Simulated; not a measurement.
**Magnetic state of 1 ML Cr on Ru(0001), fcc site, 1 substrate layers from several starts**

Does 1 ML Cr on Ru(0001), fcc site, 1 substrate layers prefer parallel or opposed moments?

Calculated with an electronic-structure code; PBE; plane-wave spin-polarised DFT, collinear, PAW, relaxation of atoms; PAW set soft_1.

## 1. Set-up

The cell holds 2 atoms: 1 Ru and 1 Cr. Cell: a = 2.706 Å, b = 2.706 Å, c = 16.119 Å, α = 90.0°, β = 90.0°, γ = 120.0°. pseudomorphic film on a typed substrate lattice, hard-sphere layer spacings, unrelaxed, 14 A of vacuum. Vacuum lies along c.

## 2. Coarse relaxation

The atoms that the input leaves free are moved downhill until their forces fall under the threshold; the cell stays fixed.

The input, input.yaml:

```yaml
crystal:
  lattice:
    - [2.7058, 0.0, 0.0]
    - [-1.3529, 2.343292, 0.0]
    - [0.0, 0.0, 16.119366]
  atoms:
    - { symbol: Ru, position: [0.0, 0.0, 0.43426] }
    - { symbol: Cr, position: [0.666667, 0.333333, 0.56574], spin: 2.5 }
magnetization:
  spin_polarized: true
kpoints:
  mp_grid: { grid: [10, 10, 1] }
hamiltonian:
  xc: pbe
  pseudopotentials: { kind: paw, paw: { folder: soft_1 } }
scf:
  occupations: { method: fermi_dirac, width: 0.05 }
  lower_state_search: "off"
relax:
  adjacent_minimum: "off"
  f_tol: 0.05
  max_steps: 40
```

The run is started by

```bash
$ dft run input.yaml --threads 4 --pin off --max-ram 8192MiB --backend cpu --events-out ev --progress --plain --runs-dir out
```

Numbers of over 12 decimals in the logs are rounded to 6 here.

Output:

```text
Warning: the atoms were moved onto the symmetric positions of the space group found under crystal.symmetry.tolerance 1.0e-5 (fractional; no operation is sought that the atoms, as they stand in a round, miss by more than twice it, and no atom is moved by as much as it), and the run uses the moved positions. Before a round's move an operation carried an atom to 1.35e-6 Å from where it should land, the largest such dist [...]
Engine: dft, aarch64-unknown-linux-gnu
Pseudopotentials: kind: paw
Pseudopotential: Ru, paw, valence charge 16, recommended cutoff 420 eV (normal), soft_1/Ru.paw
Pseudopotential: Cr, paw, valence charge 14, recommended cutoff 420 eV (normal), soft_1/Cr.paw
Functional definition: PBE
  parameter kappa = 0.804
  parameter beta = 0.066725
  exchange = pbe_x(kappa = kappa, mu = beta*pi^2/3)
  correlation = pbe_c(beta = beta)
Crystal: 2 atoms, lattice volume = 102.205 Å³
Basis set: ecut = 420 eV, 2027 PW (Γ), exchange–correlation on 40×40×216 points (8 copies of the dense FFT grid, shifted against one another)
Bands: 21, of which v1, the nominal top of the filled ones, is band 15 counted from 1 (14 counted from 0)
Symmetry: 6 space group operations
Space group: P3m1 (ITA 156), of the structure as read, at distance tolerance 4.7e-5 Å
Magnetic group: BNS 156.49 (UNI 1279), of the structure as read, at distance tolerance 4.7e-5 Å
k-points: 14 of 100 (time reversal used)
Non-local potential: Ru, projectors of the file, l = 0: 3, l = 1: 2, l = 2: 2, l = 3: 1
Non-local potential: Cr, projectors of the file, l = 0: 3, l = 1: 2, l = 2: 3, l = 3: 1
PAW form: soft (Blöchl's): semilocal exchange-correlation on the pseudo side does not see the compensation charge
PAW one-centre angular grid: Ru, 590 points (default); XC on 64 Gauss nodes
PAW one-centre angular grid: Cr, 590 points (default); XC on 64 Gauss nodes
Initial density: superposition of atomic densities (neutral atoms: chi_scale 0, normalization atom)
Starting moments: Σ|m| = 2.5 μB on 1 of 2 sites
Initial wavefunctions: pseudopotential atomic-orbital guess
Functional: x = pbe(κ = 0.804, μ = 0.219515), c = pbe(β = 0.066725)
SCF iter   1: F=—  HF=-9256.374578 eV  |F-HF|=—  |Δ(HF+E_count)|=         —  Δρ=1.00e-1 (↑1.00e-1 ↓2.77e-2)  dr2=2.92e1  dr2_m=1.82e0  M=1.431 μB ∫|m|=1.920 μB  β_m=0.30  ethr=3.10e-3  ⟨swp⟩=7.8  Hψ=3036  notcnv=0
preconditioner: auto → LDOS  [metal: Δε(μ)=0.029 eV  Ē_g=5.478 eV  σ=0.050 eV  W_gap=0.14  n_scr=10 (ndim 8)  ℏωp=13.7 eV  f_vac=0.613  D(μ)=1.09/eV (n_scr^D=6)]
spin=Collinear: LDOS preconditioning applied to the charge; magnetization (m = ρ↑ − ρ↓) channel mixes plain (no charge-response kernel on spin).
SCF iter   2: F=—  HF=-9254.088102 eV  |F-HF|=—  |Δ(HF+E_count)|=    2.29e0  Δρ=2.76e-2 (↑2.76e-2 ↓1.90e-2)  dr2=8.96e-1  dr2_m=3.19e-1  M=1.685 μB ∫|m|=2.220 μB  β_m=0.30  ethr=3.10e-3  ⟨swp⟩=3.1  Hψ=1579  notcnv=0  defer=10
SCF iter   3: F=—  HF=-9253.991689 eV  |F-HF|=—  |Δ(HF+E_count)|=   9.64e-2  Δρ=2.06e-2 (↑2.06e-2 ↓1.38e-2)  dr2=3.61e-1  dr2_m=1.99e-1  M=1.611 μB ∫|m|=2.216 μB  β_m=0.30  ethr=2.99e-3  ⟨swp⟩=2.1  Hψ=915  notcnv=0  defer=9
SCF iter   4: F=—  HF=-9253.942309 eV  |F-HF|=—  |Δ(HF+E_count)|=   4.94e-2  Δρ=1.10e-2 (↑1.10e-2 ↓1.01e-2)  dr2=4.79e-2  dr2_m=8.90e-2  M=1.621 μB ∫|m|=2.257 μB  β_m=1.00  ethr=1.20e-3  ⟨swp⟩=2.0  Hψ=924  notcnv=0  defer=9
SCF iter   5: F=—  HF=-9254.001939 eV  |F-HF|=—  |Δ(HF+E_count)|=   5.96e-2  Δρ=4.49e-3 (↑4.49e-3 ↓2.92e-3)  dr2=4.63e-2  dr2_m=8.78e-3  M=1.486 μB ∫|m|=2.264 μB  β_m=0.30  ethr=1.60e-4  ⟨swp⟩=3.0  Hψ=1345  notcnv=0  defer=9
SCF iter   6: F=—  HF=-9254.005044 eV  |F-HF|=—  |Δ(HF+E_count)|=   3.11e-3  Δρ=4.00e-3 (↑4.00e-3 ↓3.31e-3)  dr2=1.80e-2  dr2_m=1.06e-2  M=1.436 μB ∫|m|=2.231 μB  β_m=0.30  ethr=1.54e-4  ⟨swp⟩=1.9  Hψ=685  notcnv=0  defer=8
Mixer restart at iter 6: flushing history
[...]
iter 24 did not close the SCF: its close was put off for a magnetic moment that had not settled (scf_convergence_deferred on its scf_iter line)
SCF iter  24: F=-9254.062774 eV  HF=-9254.062769 eV  |F-HF|=4.66e-6  |Δ(HF+E_count)|=   2.72e-5  Δρ=8.70e-5 (↑6.70e-5 ↓8.70e-5)  dr2=6.37e-6  dr2_m=4.13e-6  M=-0.005 μB ∫|m|=0.014 μB  β_m=0.91  ethr=2.08e-7  ⟨swp⟩=3.5  Hψ=2093  notcnv=0
iter 25 did not close the SCF: its close was put off for a magnetic moment that had not settled (scf_convergence_deferred on its scf_iter line)
SCF iter  25: F=-9254.062781 eV  HF=-9254.062781 eV  |F-HF|=2.25e-7  |Δ(HF+E_count)|=   1.15e-5  Δρ=3.68e-5 (↑2.87e-5 ↓3.68e-5)  dr2=8.15e-7  dr2_m=7.68e-7  M=0.007 μB ∫|m|=0.009 μB  β_m=0.95  ethr=2.12e-8  ⟨swp⟩=1.4  Hψ=2060  notcnv=0
iter 26 did not close the SCF: its close was put off for a magnetic moment that had not settled (scf_convergence_deferred on its scf_iter line)
SCF iter  26: F=-9254.062781 eV  HF=-9254.062782 eV  |F-HF|=1.31e-6  |Δ(HF+E_count)|=   1.77e-6  Δρ=1.86e-5 (↑1.83e-5 ↓1.86e-5)  dr2=1.49e-6  dr2_m=9.26e-8  M=0.000 μB ∫|m|=0.001 μB  β_m=0.96  ethr=2.72e-9  ⟨swp⟩=1.6  Hψ=1873  notcnv=0
iter 27 did not close the SCF: its close was put off for a magnetic moment that had not settled (scf_convergence_deferred on its scf_iter line)
SCF iter  27: F=-9254.062782 eV  HF=-9254.062783 eV  |F-HF|=2.15e-7  |Δ(HF+E_count)|=   1.66e-7  Δρ=1.17e-5 (↑9.29e-6 ↓1.17e-5)  dr2=2.77e-7  dr2_m=3.06e-8  M=0.001 μB ∫|m|=0.001 μB  β_m=0.87  ethr=2.72e-9  ⟨swp⟩=1.1  Hψ=1762  notcnv=0
SCF iter  28: F=-9254.062783 eV  HF=-9254.062783 eV  |F-HF|=2.22e-10  |Δ(HF+E_count)|=   3.80e-8  Δρ=4.29e-6 (↑4.29e-6 ↓2.58e-6)  dr2=1.74e-8  dr2_m=7.17e-9  M=0.000 μB ∫|m|=0.000 μB  ethr=9.22e-10  ⟨swp⟩=1.0  Hψ=1662  notcnv=0
WARN: the starting moments were not kept: the SCF closed with an absolute magnetisation of 3.0e-4 μB, where they sum to 2.5 μB in size (1 site). That is at most 0.1 of that sum. Measured as dr2_m measures the in/out step, that magnetisation stands 1.9e-8 eV from none, at or under the dr2_threshold of 6.3e-5 eV: it is no larger than a step whose dr2_m would equal this threshold. The system may hold no moment; this SCF [...]
SCF 1 converged in 28 iterations: F = -9254.062783 eV  dr2 = 1.74e-8
[...]
relax step   1: F+E_penalty+E_count = -9254.06278265 eV  Δ(F+E_penalty+E_count) = +0.000e0 eV  max|allowed force component| = 2.000e0 eV/Å  Δτ_max = 0.0000 Å  (28 SCF iters, dr2 threshold 6.25e-5 eV, accepted)
[...]
relax step   2: F+E_penalty+E_count = -9254.32144192 eV  Δ(F+E_penalty+E_count) = -2.587e-1 eV  max|allowed force component| = 8.790e-1 eV/Å  Δτ_max = 0.1563 Å  (12 SCF iters, dr2 threshold 1.00e-4 eV, accepted)
[...]
relax step   4: F+E_penalty+E_count = -9254.35045192 eV  Δ(F+E_penalty+E_count) = -2.346e-8 eV  max|allowed force component| = 3.034e-2 eV/Å  Δτ_max = 0.0000 Å  (9 SCF iters, accepted)
SCF converged after 9 iterations
Magnetization: 0.0000 μB (15.0000 up, 15.0000 down)
Absolute magnetization: 0.0000 μB (∫|ρ↑−ρ↓|, with the PAW one-centre terms)
Spin contamination: 0.0000 ħ² per cell (⟨S²⟩ above its minimum at these occupations)
Per-site moments (μB) at R_I (Å): [(6.918524485167996e-6, 1.005575), (-3.8361764787206245e-6, 1.005575)]
Free energy (F): -9254.350452 eV
Harris-Foulkes:  -9254.350452 eV  (|F-HF|=1.46e-11)
Internal energy: -9254.331430 eV  (E = F + TS)
E sigma→0 (E₀):  -9254.340941 eV
Entropy (-TS):   -0.019022 eV (-9.511 meV/atom)
Fermi energy:    1.903192 eV
--- Per-component energies (eV) ---
  E_band       = -774.089033
  E_kinetic    = 759.330471
  E_local      = -23606.963642  (includes V_loc(G=0)·N_el)
  E_nonlocal   = 458.910048
  E_hartree    = 11265.766757
  E_xc         = -282.962935
  E_vxc        = -358.438541  (∫ρ·V_xc dr)
  E_paw        = -4721.683312  (= ΣΔE_a)
  E_vpaw       = -558.462561  (= ΣTr[D̂ρ^β])
  E_aug_tail   = 0.001587  (compensation charges beyond the density's cutoff)
  E_ewald      = 6873.269596
  E_smearing   = -0.019022  (= −TS)
  E_closure    = 0.000000  (closes the sum)
  Σ components = -9254.350452   (vs F -9254.350452, Δ=0.00e0)
--- Forces (eV/Å), atoms counted from 1 ---
  atom   1  Ru     0.00000000     0.00000000    -0.03033760
  atom   2  Cr    -0.00000000    -0.00000000     0.03033619
  max |Σ_I F_I| component: 1.41e-6 eV/Å
--- Relaxed structure (4 steps of the walk, 4 accepted, 0 SCFs on fresh bases) ---
  F+E_penalty+E_count = -9254.35045192 eV   max|allowed force component| = 3.034e-2 eV/Å
  atoms:
    - { symbol: Ru, position: [-1.6808068421974298e-17, -1.8503699430566205e-17, 0.441951] }
    - { symbol: Cr, position: [0.666667, 0.333333, 0.558049] }
```

Elapsed: 9.1 s, on 4 threads of Arm Neoverse V2, shared host; peak memory 0.42 GiB.

Relaxation path:

| step | energy less that of the first step (eV) | largest force component (eV/Å) |
| --- | --- | --- |
| 1 | 0.0000 | 1.9997 |
| 2 | -0.2587 | 0.8790 |
| 3 | -0.2877 | 0.0303 |
| 4 | -0.2877 | 0.0303 |

Forces are held to the 6 operations that the run works with; a distortion that breaks them can't arise in this run.

The atoms that moved most (Å):

| atom | dx | dy | dz | length |
| --- | --- | --- | --- | --- |
| Ru1 | 0.000 | 0.000 | 0.124 | 0.124 |
| Cr2 | 0.000 | 0.000 | -0.124 | 0.124 |

Final coordinates:

```cif
data_structure
_symmetry_space_group_name_H-M 'P 1'
_symmetry_Int_Tables_number 1
_cell_length_a 2.7058
_cell_length_b 2.7058
_cell_length_c 16.1194
_cell_angle_alpha 90.000
_cell_angle_beta 90.000
_cell_angle_gamma 120.000
_cell_volume 102.20
loop_
_atom_site_label
_atom_site_type_symbol
_atom_site_fract_x
_atom_site_fract_y
_atom_site_fract_z
_atom_site_occupancy
Ru1 Ru 0.00000 0.00000 0.44195 1
Cr2 Cr 0.66667 0.33333 0.55805 1
```

The relaxation ends 144 meV an atom lower, with a largest force component of 0.030 eV/Å.

## 3. Relaxation

The relaxation goes on from the geometry reached so far.

input.yaml, the sections that differ from step 2:

```yaml
crystal:
  lattice:
    - [2.70580027, 0.0, 0.0]
    - [-1.35290013, 2.34329177, 0.0]
    - [0.0, 0.0, 16.119366]
  atoms:
    - { symbol: Ru, position: [0.0, 0.0, 0.44195125] }
    - { symbol: Cr, position: [0.66666667, 0.33333333, 0.55804875], spin: 2.5 }
kpoints:
  mp_grid: { grid: [14, 14, 1] }
relax:
  adjacent_minimum: "off"
  f_tol: 0.01
  max_steps: 60
# magnetization, hamiltonian, scf: as in step 2
```

Output:

```text
[...]
Crystal: 2 atoms, lattice volume = 102.205 Å³
Basis set: ecut = 420 eV, 2027 PW (Γ), exchange–correlation on 40×40×216 points (8 copies of the dense FFT grid, shifted against one another)
Bands: 21, of which v1, the nominal top of the filled ones, is band 15 counted from 1 (14 counted from 0)
Symmetry: 6 space group operations
[...]
k-points: 24 of 196 (time reversal used)
[...]
Starting moments: Σ|m| = 2.5 μB on 1 of 2 sites
[...]
SCF iter   1: F=—  HF=-9256.426871 eV  |F-HF|=—  |Δ(HF+E_count)|=         —  Δρ=9.37e-2 (↑9.37e-2 ↓2.52e-2)  dr2=1.95e1  dr2_m=1.79e0  M=1.478 μB ∫|m|=1.772 μB  β_m=0.30  ethr=3.10e-3  ⟨swp⟩=8.0  Hψ=5527  notcnv=0
[...]
SCF iter  33: F=-9254.354264 eV  HF=-9254.354264 eV  |F-HF|=1.56e-9  |Δ(HF+E_count)|=   8.28e-9  Δρ=1.31e-6 (↑1.02e-6 ↓1.31e-6)  dr2=2.74e-9  dr2_m=4.77e-10  M=0.000 μB ∫|m|=0.000 μB  ethr=5.19e-12  ⟨swp⟩=1.0  Hψ=3163  notcnv=0
[...]
SCF 1 converged in 33 iterations: F = -9254.354264 eV  dr2 = 2.74e-9
[...]
relax step   1: F+E_penalty+E_count = -9254.35426375 eV  Δ(F+E_penalty+E_count) = +0.000e0 eV  max|allowed force component| = 1.516e-2 eV/Å  Δτ_max = 0.0000 Å  (33 SCF iters, dr2 threshold 2.50e-6 eV, accepted)
[...]
SCF 2 converged in 11 iterations: F = -9254.354273 eV  dr2 = 1.42e-11
relax step   2: F+E_penalty+E_count = -9254.35427290 eV  Δ(F+E_penalty+E_count) = -9.146e-6 eV  max|allowed force component| = 2.567e-3 eV/Å  Δτ_max = 0.0005 Å  (11 SCF iters, accepted)
SCF converged after 11 iterations
Magnetization: -0.0000 μB (15.0000 up, 15.0000 down)
Absolute magnetization: 0.0000 μB (∫|ρ↑−ρ↓|, with the PAW one-centre terms)
[...]
Per-site moments (μB) at R_I (Å): [(-8.126376746123253e-6, 1.005901), (-9.987829226317965e-6, 1.005901)]
Free energy (F): -9254.354273 eV
[...]
Internal energy: -9254.326336 eV  (E = F + TS)
E sigma→0 (E₀):  -9254.340304 eV
Entropy (-TS):   -0.027937 eV (-13.969 meV/atom)
Fermi energy:    1.861633 eV
[...]
--- Forces (eV/Å), atoms counted from 1 ---
  atom   1  Ru    -0.00000000    -0.00000000    -0.00256917
  atom   2  Cr     0.00000000     0.00000000     0.00256387
  max |Σ_I F_I| component: 5.30e-6 eV/Å
--- Relaxed structure (2 steps of the walk, 2 accepted, 0 SCFs on fresh bases) ---
  F+E_penalty+E_count = -9254.35427290 eV   max|allowed force component| = 2.567e-3 eV/Å
  atoms:
[...]
- { symbol: Cr, position: [0.666667, 0.333333, 0.558081] }
```

It took 10 s on 4 threads; peak memory 0.46 GiB; 38 s of CPU time.

Hardly anything moved in the relaxation; the energy changed by under 0.2 meV an atom.

## 4. Run 1 (ferro +)

The first start has every moment pointing the same way.

input.yaml, the sections that differ from step 3:

```yaml
crystal:
  lattice:
    - [2.70580027, 0.0, 0.0]
    - [-1.35290013, 2.34329177, 0.0]
    - [0.0, 0.0, 16.119366]
  atoms:
    - { symbol: Ru, position: [0.0, 0.0, 0.44191927] }
    - { symbol: Cr, position: [0.66666667, 0.33333333, 0.55808073], spin: 2.5 }
scf:
  occupations: { method: fermi_dirac, width: 0.05 }
checkpoint:
  write: ground.run
  compress: false
  write_wavefunctions: false
  write_every: 100000
# magnetization, kpoints, hamiltonian: as in step 3
# relax: removed
```

Output:

```text
[...]
Crystal: 2 atoms, lattice volume = 102.205 Å³
Basis set: ecut = 420 eV, 2027 PW (Γ)
Bands: 21, of which v1, the nominal top of the filled ones, is band 15 counted from 1 (14 counted from 0)
Symmetry: 6 space group operations
[...]
k-points: 24 of 196 (time reversal used)
[...]
Starting moments: Σ|m| = 2.5 μB on 1 of 2 sites
[...]
SCF iter   1: F=—  HF=-9257.264988 eV  |F-HF|=—  |Δ(HF+E_count)|=         —  Δρ=8.63e-2 (↑8.63e-2 ↓3.55e-2)  dr2=8.30e0  dr2_m=2.60e0  M=0.527 μB ∫|m|=0.717 μB  β_m=0.30  ethr=3.10e-3  ⟨swp⟩=8.1  Hψ=5531  notcnv=0
[...]
SCF iter  16: F=-9254.354272 eV  HF=-9254.354272 eV  |F-HF|=4.73e-11  |Δ(HF+E_count)|=   1.46e-9  Δρ=1.79e-7 (↑1.58e-7 ↓1.79e-7)  dr2=9.27e-11  dr2_m=5.28e-12  M=0.000 μB ∫|m|=0.000 μB  ethr=2.82e-12  ⟨swp⟩=1.1  Hψ=3181  notcnv=0
SCF 1 converged in 16 iterations: F = -9254.354272 eV  dr2 = 9.27e-11
[...]
SCF converged after 16 iterations
Magnetization: 0.0000 μB (15.0000 up, 15.0000 down)
Absolute magnetization: 0.0000 μB (∫|ρ↑−ρ↓|, with the PAW one-centre terms)
[...]
Per-site moments (μB) at R_I (Å): [(-8.584191360366582e-7, 1.005901), (6.045230582769628e-6, 1.005901)]
Free energy (F): -9254.354272 eV
[...]
Internal energy: -9254.326334 eV  (E = F + TS)
E sigma→0 (E₀):  -9254.340303 eV
Entropy (-TS):   -0.027937 eV (-13.969 meV/atom)
Fermi energy:    1.861635 eV
[...]
```

Run time: 3.9 s. Hardware: 4 threads; peak memory 0.43 GiB.

(Continued in part 2 of 2.)

[Logs and program files are shortened in this print: banners, set-up blocks, solver, clock and traceback lines can be left out without a mark of their own.]

[Logs are printed without paths, hosts, clocks, repeated set-up lines and the standing remarks that a program may print on its own settings, such as how far it seeks lower states.]

[Hosts, paths, dates, database ids (printed as entryN), source tags and the programs' standing remarks are cut or masked in the printed files.]

[Where a cell is said to come from a database of computed structures, the database is the Materials Project.]
